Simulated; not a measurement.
# 2H-MoOS monolayer: dipole of the cell against applied field, fitted and tested on a withheld row

System: 2H-MoOS monolayer, 1 S, 1 Mo and 1 O in the cell. Cell as run: a = 2.981, b = 2.981, c = 20.784 Å, angles 90.0, 90.0, 120.0°, 3 atoms. From the study “2H-MoOS monolayer in a perpendicular field”.

Method: plane-wave DFT, PBE-D3(BJ), built-in PAW; response to a field along the normal, atoms held. The program's warnings: xc potential rough in thin density. Semilocal functionals give gaps that are too small, and excitons are not included. The field series itself is without spin-orbit coupling.

The table, with one value held back:

```csv
applied field (V/Å),dipole of the cell (e·Å)
-0.05,-0.08589
0,-0.07675
0.05,-0.06762
0.1,-0.05846
0.2,?
0.3,-0.02181
```

Q: Fit the rows given and predict the dipole of the cell at applied field = 0.2 V/Å.

**Law.** In a weak field the induced dipole is proportional to the field, so the points should lie on a straight line whose intercept is the permanent dipole. In symbols, p = c0 + c1 F, with dipole of the cell in e·Å.

**Fit.** Least squares on 5 rows: the means are 0.08 for F and -0.062106 for the value; the sums about the means are Sxx = 0.073 and Sxy = 0.0133669. So c1 = Sxy/Sxx = 0.183108 and c0 = -0.062106 − c1 × 0.08 = -0.0767547.

```
applied field (V/Å)  computed        fit  computed − fit
              -0.05  -0.08589  -0.085910        0.000020
                  0  -0.07675  -0.076755        0.000005
               0.05  -0.06762  -0.067599       -0.000021
                0.1  -0.05846  -0.058444       -0.000016
                0.3  -0.02181  -0.021822        0.000012
```

The slope, 0.183 e Å²/V, is the response of the cell; times 14.40 eV Å it is a polarisability volume α of 2.64 Å³. Over the cell's area of 7.697 Å², 4πα/A = 4.3 Å, which in a slab model is d (1 − 1/ε).

**Prediction.** At applied field = 0.2 V/Å the law predicts -0.040133 e·Å. The computed value is -0.04015 e·Å, 0.000017 below the prediction (under 0.1 % of it). The row lies between fitted rows, so this is an interpolation. The miss is about equal to the rms residual of the fit, 0.000016.

Measured cost of this study's runs, whether or not they are used above (PBE-D3(BJ), MoSO, 3 atoms, k-mesh 18×18×1, cutoff 420 eV), all on 2 threads of AMD EPYC 7B13 (Zen 3), shared host:

| run | runs | wall time |
| --- | --- | --- |
| SCF, bands and DOS | 2 | 20 to 21 s each |
| SCF and bands | 4 | 10 to 11 s each |

[Logs are printed without paths, hosts, clocks, repeated set-up lines and the standing remarks that a program may print on its own settings, such as how far it seeks lower states.]

[Hosts, paths, dates, database ids (printed as entryN), source tags and the programs' standing remarks are cut or masked in the printed files.]

[Maps of the electrostatic potential energy from the program leave out the sawtooth potential of an applied field or a dipole correction, so their vacuum need not be flat; planar profiles and work functions include it.]
